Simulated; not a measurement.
# WSi2N4/WSi2N4 (MoSi2N4 type bilayer): the gap up the ladder of methods

Wanted: a ladder of band gaps for WSi2N4/WSi2N4 (MoSi2N4 type bilayer), cheapest first.

Main program and level: unnamed code; density functionals, hybrids and G0W0, plane waves, PAW.

### 1. The structure

The cell holds 14 atoms: 2 W, 8 N and 4 Si. Its edges and angles: a = 2.882 Å, b = 2.882 Å, c = 57.600 Å, α = 90.0°, β = 90.0°, γ = 120.0°. It derives from N4Si2W1. Regions: layer 1 (WSi2N4), 7 atoms (1 W, 4 N and 2 Si); layer 2 (WSi2N4), 7 atoms (1 W, 4 N and 2 Si). Vacuum lies along c.

Coordinates:

```cif
data_structure
_symmetry_space_group_name_H-M 'P 1'
_symmetry_Int_Tables_number 1
_cell_length_a 2.8823
_cell_length_b 2.8823
_cell_length_c 57.6000
_cell_angle_alpha 90.000
_cell_angle_beta 90.000
_cell_angle_gamma 120.000
_cell_volume 414.41
loop_
_atom_site_label
_atom_site_type_symbol
_atom_site_fract_x
_atom_site_fract_y
_atom_site_fract_z
_atom_site_occupancy
W1 W 0.00000 0.00000 0.41134 1
N2 N 0.33333 0.66667 0.43290 1
N3 N 0.33333 0.66667 0.38976 1
Si4 Si 0.33333 0.66667 0.46300 1
Si5 Si 0.33333 0.66667 0.35964 1
N6 N 0.66667 0.33333 0.47176 1
N7 N 0.66667 0.33333 0.35082 1
W8 W 0.33333 0.66667 0.58866 1
N9 N 0.00000 0.00000 0.61024 1
N10 N 0.00000 0.00000 0.56710 1
Si11 Si 0.00000 0.00000 0.64036 1
Si12 Si 0.00000 0.00000 0.53700 1
N13 N 0.66667 0.33333 0.64918 1
N14 N 0.66667 0.33333 0.52824 1
```

The structure was relaxed with PBEsol-D3(BJ). At the settings of the band run the largest force is still 0.09 eV/Å. The runs that relaxed it are not among those shown. Spin-orbit coupling is left out unless a step names it. The Coulomb interaction is cut off across the vacuum.

### 2. PBEsol on the 9×9×1 mesh

Levels along a band path, at the cheap level, show where the edges lie and whether the meshes to come will hold them.

This step: DFT, PBEsol, plane waves, PAW; PAW set soft_1.

Input file input.yaml:

```yaml
crystal:
  lattice:
    - [2.8823017228, 0.0, 0.0]
    - [-1.4411508614, 2.4961465133, 0.0]
    - [0.0, 0.0, 57.6]
  atoms:
    - { symbol: W, position: [0.0, 0.0, 0.4113375034] }
    - { symbol: "N", position: [0.3333333333, 0.6666666667, 0.4328991526] }
    - { symbol: "N", position: [0.3333333333, 0.6666666667, 0.3897601813] }
    - { symbol: Si, position: [0.3333333333, 0.6666666667, 0.4630005138] }
    - { symbol: Si, position: [0.3333333333, 0.6666666667, 0.3596381681] }
    - { symbol: "N", position: [0.6666666667, 0.3333333333, 0.4717574588] }
    - { symbol: "N", position: [0.6666666667, 0.3333333333, 0.3508165489] }
    - { symbol: W, position: [0.3333333333, 0.6666666667, 0.5886624966] }
    - { symbol: "N", position: [0.0, 0.0, 0.6102398187] }
    - { symbol: "N", position: [0.0, 0.0, 0.5671008474] }
    - { symbol: Si, position: [0.0, 0.0, 0.6403618319] }
    - { symbol: Si, position: [0.0, 0.0, 0.5369994862] }
    - { symbol: "N", position: [0.6666666667, 0.3333333333, 0.6491834511] }
    - { symbol: "N", position: [0.6666666667, 0.3333333333, 0.5282425412] }
  periodic: [true, true, false]
kpoints:
  mp_grid: { grid: [9, 9, 1] }
  band_path:
    path:
      - [0, 0, 0]
      - [0.5, 0, 0]
      - [0.3333333333333, 0.3333333333333, 0]
      - [0, 0, 0]
    npoints: 10
hamiltonian:
  xc: pbesol
  pseudopotentials: { kind: paw, paw: { folder: soft_1 }, xc_functional: pbe }
scf:
  occupations: { method: fermi_dirac, width: 0.02 }
  n_extra_bands: 8
output:
  eigenvalues: true
  forces: true
  stress: true
  write_density: true
  write_potential: true
  elf: true
  volumetric_format: npy
```

Run with:

```bash
dft run input.yaml --threads 3 --pin off --max-ram 92160MiB --backend cuda --events-out ev --progress --plain --runs-dir out --devices 1 --max-vram 13GiB
```

Numbers of over 12 decimals in the logs are rounded to 6 here.

Log:

```text
scf.n_extra_bands = 8 over 42 filled bands (N_el = 84.0): the run solves 50 bands
GPUs: using 1 of 1 available (devices: 1).
Engine: dft, x86_64-unknown-linux-gnu
Pseudopotentials: kind: paw
Pseudopotential: W, paw, valence charge 14, recommended cutoff 420 eV (normal), soft_1/W.paw
Pseudopotential: N, paw, valence charge 5, recommended cutoff 420 eV (normal), soft_1/N.paw
Pseudopotential: Si, paw, valence charge 4, recommended cutoff 420 eV (normal), soft_1/Si.paw
Functional definition: PBEsol
  exchange = pbesol_x
  correlation = pbesol_c
device memory: the entry about to start is reckoned to put 5.8 GiB on a device that reports 38.9 GiB free (of which the cap on the GPU budget leaves the run 13.0 GiB)
GPU FFT provider: cuFFT
GPU libraries: cuBLAS 13.8.2, cuFFT 12.4.0, cuSOLVER 12.3.4
Crystal: 14 atoms, lattice volume = 414.412 Å³
Basis set: ecut = 420 eV, 8101 PW (Γ), exchange–correlation on 40×40×800 points (8 copies of the dense FFT grid, shifted against one another)
Bands: 50, of which v1, the nominal top of the filled ones, is band 42 counted from 1 (41 counted from 0)
Symmetry: 12 space group operations
Space group: P-3m1 (ITA 164), of the structure as read, at distance tolerance 7.5e-5 Å
k-points: 12 of 81
Non-local potential: W, projectors of the file, l = 0: 3, l = 1: 2, l = 2: 2, l = 3: 1
Non-local potential: N, projectors of the file, l = 0: 2, l = 1: 2, l = 2: 1
Non-local potential: Si, projectors of the file, l = 0: 2, l = 1: 2, l = 2: 1
PAW form: soft (Blöchl's): semilocal exchange-correlation on the pseudo side does not see the compensation charge
PAW frozen core: W, regenerated for the run's functional, and the local potential with it (the file was generated under x = pbe(κ = 0.804, μ = 0.219515), c = pbe(β = 0.066725))
PAW frozen core: N, regenerated for the run's functional, and the local potential with it (the file was generated under x = pbe(κ = 0.804, μ = 0.219515), c = pbe(β = 0.066725))
PAW frozen core: Si, regenerated for the run's functional, and the local potential with it (the file was generated under x = pbe(κ = 0.804, μ = 0.219515), c = pbe(β = 0.066725))
PAW one-centre angular grid: W, 590 points (default); XC on 64 Gauss nodes
PAW one-centre angular grid: N, 110 points (default); XC on 64 Gauss nodes
PAW one-centre angular grid: Si, 110 points (default); XC on 64 Gauss nodes
Initial density: superposition of atomic densities (neutral atoms: chi_scale 0, normalization atom)
Initial wavefunctions: pseudopotential atomic-orbital guess
GPU buffer pool allocated for 160000 grid points (all kernels)
GPU transforms: local potential and band sums: pruned to the plane-wave sphere, on 20×20×400
Functional: x = pbesol(κ = 0.804, μ = 0.123457), c = pbesol(β = 0.046)
SCF iter   1: F=—  HF=-26058.092773 eV  |F-HF|=—  |Δ(HF+E_count)|=         —  Δρ=1.03e-1  dr2=4.74e1  ethr=3.10e-3  ⟨swp⟩=14.6  Hψ=4865  notcnv=0
preconditioner: auto → Resta (q_TF=auto, 2.091 Å⁻¹)  ε∞=2.3  [insulator: Δε(μ)=2.394 eV  Ē_g=12.983 eV  σ=0.020 eV  W_gap=1.00  n_scr=38 (ndim 8)  ℏωp=15.0 eV  f_vac=0.639  D(μ)=0.00/eV (n_scr^D=0)  ε∞_Penn≈2.3  vacuum switching on, ρ_ref=1.2e-2 e/Å³]
SCF iter   2: F=—  HF=-26045.522434 eV  |F-HF|=—  |Δ(HF+E_count)|=    1.26e1  Δρ=4.14e-2  dr2=7.40e0  ethr=3.10e-3  ⟨swp⟩=6.2  Hψ=2351  notcnv=0  defer=30
SCF iter   3: F=—  HF=-26044.287452 eV  |F-HF|=—  |Δ(HF+E_count)|=    1.23e0  Δρ=1.80e-2  dr2=9.35e-1  ethr=3.10e-3  ⟨swp⟩=5.2  Hψ=1572  notcnv=0  defer=30
SCF iter   4: F=—  HF=-26044.121555 eV  |F-HF|=—  |Δ(HF+E_count)|=   1.66e-1  Δρ=7.46e-3  dr2=1.56e-1  ethr=1.11e-3  ⟨swp⟩=3.8  Hψ=1145  notcnv=0  defer=30
SCF iter   5: F=—  HF=-26044.106412 eV  |F-HF|=—  |Δ(HF+E_count)|=   1.51e-2  Δρ=1.07e-3  dr2=9.13e-3  ethr=1.86e-4  ⟨swp⟩=3.8  Hψ=1353  notcnv=0  defer=30
SCF iter   6: F=—  HF=-26044.106501 eV  |F-HF|=—  |Δ(HF+E_count)|=   8.88e-5  Δρ=5.32e-4  dr2=1.54e-3  ethr=1.09e-5  ⟨swp⟩=5.1  Hψ=1535  notcnv=0  defer=30
SCF iter   7: F=—  HF=-26044.106957 eV  |F-HF|=—  |Δ(HF+E_count)|=   4.56e-4  Δρ=3.38e-4  dr2=1.94e-3  ethr=1.84e-6  ⟨swp⟩=4.2  Hψ=1501  notcnv=0  defer=30
SCF iter   8: F=—  HF=-26044.106835 eV  |F-HF|=—  |Δ(HF+E_count)|=   1.22e-4  Δρ=1.14e-4  dr2=1.08e-4  ethr=1.84e-6  ⟨swp⟩=3.1  Hψ=918  notcnv=0  defer=30
SCF iter   9: F=—  HF=-26044.106758 eV  |F-HF|=—  |Δ(HF+E_count)|=   7.76e-5  Δρ=4.50e-5  dr2=1.10e-5  ethr=1.28e-7  ⟨swp⟩=3.2  Hψ=1408  notcnv=0  defer=30
SCF iter  10: F=—  HF=-26044.106925 eV  |F-HF|=—  |Δ(HF+E_count)|=   1.68e-4  Δρ=1.19e-5  dr2=9.18e-7  ethr=1.31e-8  ⟨swp⟩=3.3  Hψ=1404  notcnv=0  defer=30
SCF iter  11: F=—  HF=-26044.106925 eV  |F-HF|=—  |Δ(HF+E_count)|=   3.27e-7  Δρ=5.02e-6  dr2=1.03e-7  ethr=1.19e-10  ⟨swp⟩=34.1  Hψ=9816  notcnv=0
SCF iter  12: F=-26044.106925 eV  HF=-26044.106925 eV  |F-HF|=4.10e-9  |Δ(HF+E_count)|=   5.00e-8  Δρ=1.66e-6  dr2=1.39e-8  ethr=1.19e-10  ⟨swp⟩=16.3  Hψ=7530  notcnv=0
SCF 1 converged in 12 iterations: F = -26044.106925 eV  dr2 = 1.39e-8
  Residual-converged pass: ⟨swp⟩=1.1  Hψ=659  notcnv=0  max |occ|·‖R‖ = 7.0e-9 eV (tolerance 1.0e-8 eV)  dr2=1.39e-8  dr2_onsite=4.88e-10  max |Δocc| = 0.0e0
[...]
device memory: the entry about to start is reckoned to put 4.1 GiB on a device that reports 42.4 GiB free (of which the cap on the GPU budget leaves the run 13.0 GiB)
NSCF: frozen V_eff on 31 k-points
WARN: The output density's exchange-correlation potential varies sharply where the density is thin. Do not read a vacuum level from v_tot or v_xc, or from such a field of the output density. On a cell that repeats whose density bears no net charge and no dipole along the vacuum's axis use v_es (v_loc + v_h of the components); under efield.dipole_correction with no amplitude use v_es + v_field, which holds any externa [...]
SCF converged after 12 iterations
Free energy (F): -26044.106925 eV
Harris-Foulkes:  -26044.106925 eV  (|F-HF|=4.10e-9)
Internal energy: -26044.106925 eV  (E = F + TS)
E sigma→0 (E₀):  -26044.106925 eV
Fermi energy:    -4.127058 eV
--- Per-component energies (eV) ---
  E_band       = -1730.950551
  E_kinetic    = 2076.781955
  E_local      = -711969.683150  (includes V_loc(G=0)·N_el)
  E_nonlocal   = 320.516805
  E_hartree    = 354804.771222
  E_xc         = -1237.734363
  E_vxc        = -1267.845033  (∫ρ·V_xc dr)
  E_paw        = -19881.959417  (= ΣΔE_a)
  E_vpaw       = -500.256018  (= ΣTr[D̂ρ^β])
  E_aug_tail   = 0.007234  (compensation charges beyond the density's cutoff)
  E_ewald      = 349842.398041
  E_core_change = 0.794749  (= ΣΔE_core)
  E_smearing   = -0.000000  (= −TS)
  E_closure    = -0.000000  (closes the sum)
  Σ components = -26044.106925   (vs F -26044.106925, Δ=0.00e0)
--- Forces (eV/Å), atoms counted from 1 ---
  atom   1  W      0.00000000     0.00000000    -0.02594879
  atom   2  N      0.00000000    -0.00000000     0.01173699
  atom   3  N      0.00000000    -0.00000000    -0.02200115
  atom   4  Si     0.00000000    -0.00000000     0.00625518
  atom   5  Si     0.00000000    -0.00000000    -0.08606519
  atom   6  N      0.00000000     0.00000000     0.00598651
  atom   7  N      0.00000000     0.00000000    -0.03766811
  atom   8  W     -0.00000000    -0.00000000     0.02594879
  atom   9  N     -0.00000000     0.00000000     0.02200115
  atom  10  N      0.00000000     0.00000000    -0.01173699
  atom  11  Si     0.00000000     0.00000000     0.08606519
  atom  12  Si    -0.00000000     0.00000000    -0.00625518
  atom  13  N      0.00000000    -0.00000000     0.03766811
  atom  14  N     -0.00000000    -0.00000000    -0.00598651
  max |Σ_I F_I| component: 4.63e-17 eV/Å
--- 2D stress c σ (N/m, compression-positive) ---
        7.231407      -0.000000       0.000000
       -0.000000       7.231407       0.000000
        0.000000       0.000000       0.000000
  P = ½ c Tr σ = 7.2314 N/m
--- Band table (eV; the first three rows and the last of 12) ---
  k-point 0: bands = [... 38 lower, -8.0370, -7.6761, -5.2124, -5.1405, -2.2194, -2.2194, -2.2193, -2.2193, ... 4 higher]
  k-point 1: bands = [... 38 lower, -7.7732, -7.5678, -5.4901, -5.4603, -2.4612, -2.3780, -2.2165, -2.2160, ... 4 higher]
  k-point 2: bands = [... 38 lower, -7.9016, -7.6517, -6.3021, -6.2921, -2.2887, -2.2094, -2.1174, -2.1166, ... 4 higher]
  k-point 11: bands = [... 38 lower, -7.8306, -7.6055, -5.5413, -5.5130, -3.0863, -3.0863, -0.4147, -0.4147, ... 4 higher]
```

Run time: 13 s. Hardware: 1 × NVIDIA H100 80GB HBM3 (shared by 6 runs) with 3 threads of AMD EPYC 7R13 (Zen 3), shared host; peak memory 1.1 GiB.

Numbers from this step:

```yaml
filled_bands: 42
gap: 2.054 eV
valence_top_at: Γ
conduction_bottom_at: K
least_direct_gap: 2.427 eV
cell_height: 57.60 Å
thickness_between_outer_atoms: 17.19 Å
ionisation_potential_top_face: 5.140 eV
electron_affinity_top_face: 3.086 eV
```

The gap is indirect, with the least direct gap 0.37 eV higher.

### 3. PBEsol+SOC on the 9×9×1 mesh

Spin-orbit coupling can split or shift the edges; a non-collinear run measures by how much.

This step: DFT, PBEsol with spin-orbit coupling, plane waves, PAW; PAW set soft_1.

Edit input.yaml of step 2 so:

```diff
@@ -24,14 +24,13 @@
   band_path:
-    path:
-      - [0, 0, 0]
-      - [0.5, 0, 0]
-      - [0.3333333333333, 0.3333333333333, 0]
-      - [0, 0, 0]
-    npoints: 10
+    path: [[0.0, 0.0, 0.0], [0.5, 0.0, 0.0], [0.3333333333, 0.3333333333, 0.0]]
+    npoints: 1
 hamiltonian:
   xc: pbesol
-  pseudopotentials: { kind: paw, paw: { folder: soft_1 }, xc_functional: pbe }
+  pseudopotentials: { kind: paw_fr, paw: { folder: soft_1 }, xc_functional: pbe }
 scf:
-  occupations: { method: fermi_dirac, width: 0.02 }
-  n_extra_bands: 8
+  occupations: { method: fixed }
+  n_extra_bands: 16
+magnetization:
+  noncollinear: true
+  spin_orbit: true
 output:
```

Log:

```text
[...]
GPUs: using 1 of 1 available (devices: 1).
[...]
non-collinear run that drives no moment, with spin-orbit: no starting moment large enough to seed its density (crystal.atoms[].spin), no starting occupations that ask for one, no magnetisation constraint and no magnetic field, so the semilocal B_xc is pinned to zero
[...]
GPU FFT provider: cuFFT
GPU libraries: cuBLAS 13.8.2, cuFFT 12.4.0, cuSOLVER 12.3.4
Crystal: 14 atoms, lattice volume = 414.412 Å³
Basis set: ecut = 420 eV, 8101 PW (Γ), exchange–correlation on 40×40×800 points (8 copies of the dense FFT grid, shifted against one another)
Bands: 100, of which v1, the nominal top of the filled ones, is band 84 counted from 1 (83 counted from 0)
Symmetry: 12 space group operations + 12 with time reversal
[...]
k-points: 12 of 81
[...]
atom  12  Si     0.00000000     0.00000000    -0.00327587
  atom  13  N     -0.00000000    -0.00000000     0.03825168
  atom  14  N      0.00000000    -0.00000000    -0.00649765
  max |Σ_I F_I| component: 1.85e-17 eV/Å
--- 2D stress c σ (N/m, compression-positive) ---
        7.030409       0.000000       0.000000
        0.000000       7.030409       0.000000
        0.000000       0.000000       0.000000
  P = ½ c Tr σ = 7.0304 N/m
--- Band table (eV; the first three rows and the last of 12) ---
  k-point 0: bands = [... 80 lower, -5.2117, -5.2117, -5.1405, -5.1405, -2.4026, -2.4026, -2.4025, -2.4025, ... 12 higher]
  k-point 1: bands = [... 80 lower, -5.4863, -5.4863, -5.4568, -5.4568, -2.5495, -2.5495, -2.4895, -2.4895, ... 12 higher]
  k-point 2: bands = [... 80 lower, -6.2907, -6.2907, -6.2810, -6.2810, -2.3936, -2.3936, -2.3417, -2.3417, ... 12 higher]
  k-point 11: bands = [... 80 lower, -5.7193, -5.7193, -5.3211, -5.3211, -3.1001, -3.1001, -3.0921, -3.0921, ... 12 higher]
  ° read free of the cell's end (the report's vacuum.weakly_bound_levels)
[key lines of the parts left out:]
SCF converged after 11 iterations
Magnetization: |M| = 0.0000 μB,  M = (+0.0000, +0.0000, +0.0000) μB
Free energy (F): -26092.369005 eV
Fermi energy:    -5.140496 eV
```

Wall time 13 s (1 × NVIDIA H100 80GB HBM3 (shared by 6 runs) with 3 threads); peak memory 1.4 GiB; 19 s of CPU time.

Numbers from this step:

```yaml
gap: 2.040 eV
valence_top_at: Γ
conduction_bottom_at: K
least_direct_gap: 2.221 eV
cell_height: 57.60 Å
thickness_between_outer_atoms: 17.19 Å
ionisation_potential_top_face: 5.140 eV
electron_affinity_top_face: 3.100 eV
```

The gap stands −0.01 eV against PBEsol.

[end of part 1 of 2]

[Paths, hosts, dates, memory and timing lines, banners, echoed tables and standing remarks are left out of the program output.]

[Logs are printed without paths, hosts, clocks, repeated set-up lines and the standing remarks that a program may print on its own settings, such as how far it seeks lower states.]

[Runs of the session that timed out or met a known fault of the program may be left out.]

[Cells called generated may have been cut or substituted from an entry of the Crystallography Open Database or the Materials Project.]

[Hosts, paths, dates, database ids (printed as entryN), source tags and the programs' standing remarks are cut or masked in the printed files.]
